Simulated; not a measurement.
## 1T-SrI2 monolayer: dipole of the cell against applied field, fitted and tested on a withheld row

System: 1T-SrI2 monolayer, 2 I and 1 Sr in the cell. Cell as run: a = 4.719, b = 4.719, c = 21.657 Å, angles 90.0, 90.0, 120.0°, 3 atoms. From the study “1T-SrI2 monolayer in a perpendicular field”.

Method: plane-wave DFT, PBE-D3(BJ), built-in PAW; response to a field along the normal, atoms held. The program's warnings: xc potential rough in thin density. Semilocal functionals give gaps that are too small, and excitons are not included. The field series itself is without spin-orbit coupling.

Results; the value marked ? is withheld:

| applied field (V/Å) | dipole of the cell (e·Å) |
| --- | --- |
| -0.3 | -0.1618 |
| -0.1 | ? |
| 0 | 0.0000 |
| 0.1 | 0.0539 |
| 0.5 | 0.2699 |

What dipole of the cell should the row at applied field = -0.1 V/Å hold? Fit a suitable law to the other rows.

**Law.** In a weak field the induced dipole is proportional to the field, so the points should lie on a straight line whose intercept is the permanent dipole. In symbols, p = c0 + c1 F, with dipole of the cell in e·Å.

**Fit.** Least squares on 4 rows: the means are 0.075 for F and 0.0405 for the value; the sums about the means are Sxx = 0.3275 and Sxy = 0.17673. So c1 = Sxy/Sxx = 0.539634 and c0 = 0.0405 − c1 × 0.075 = 2.7481e-5.

| applied field (V/Å) | computed | fit | computed − fit |
| --- | --- | --- | --- |
| -0.3 | -0.1618 | -0.16186 | 0.00006 |
| 0 | 0.0000 | 0.00003 | -0.00003 |
| 0.1 | 0.0539 | 0.05399 | -0.00009 |
| 0.5 | 0.2699 | 0.26984 | 0.00006 |

The slope, 0.54 e Å²/V, is the response of the cell; times 14.40 eV Å it is a polarisability volume α of 7.77 Å³. Over the cell's area of 19.29 Å², 4πα/A = 5.06 Å, which in a slab model is d (1 − 1/ε).

**Prediction.** At applied field = -0.1 V/Å the law predicts -0.05394 e·Å. The computed value is -0.0539 e·Å, within one unit of its last digit of the prediction. The row lies between fitted rows, so this is an interpolation. The miss is of the size of the rounding of the printed values.

Measured cost of this study's runs, whether or not they are used above (PBE-D3(BJ), SrI2, 3 atoms, k-mesh 12×12×1, cutoff 420 eV), all on 4 threads of Intel Xeon Platinum 8375C at 2.90GHz (Ice Lake), shared host:

| run | runs | wall time |
| --- | --- | --- |
| SCF, bands and DOS | 2 | 13 to 15 s each |
| SCF and bands | 3 | 9.2 to 11 s each |

[Hosts, paths, dates, database ids (printed as entryN), source tags and the programs' standing remarks are cut or masked in the printed files.]

[Maps of the electrostatic potential energy from the program leave out the sawtooth potential of an applied field or a dipole correction, so their vacuum need not be flat; planar profiles and work functions include it.]
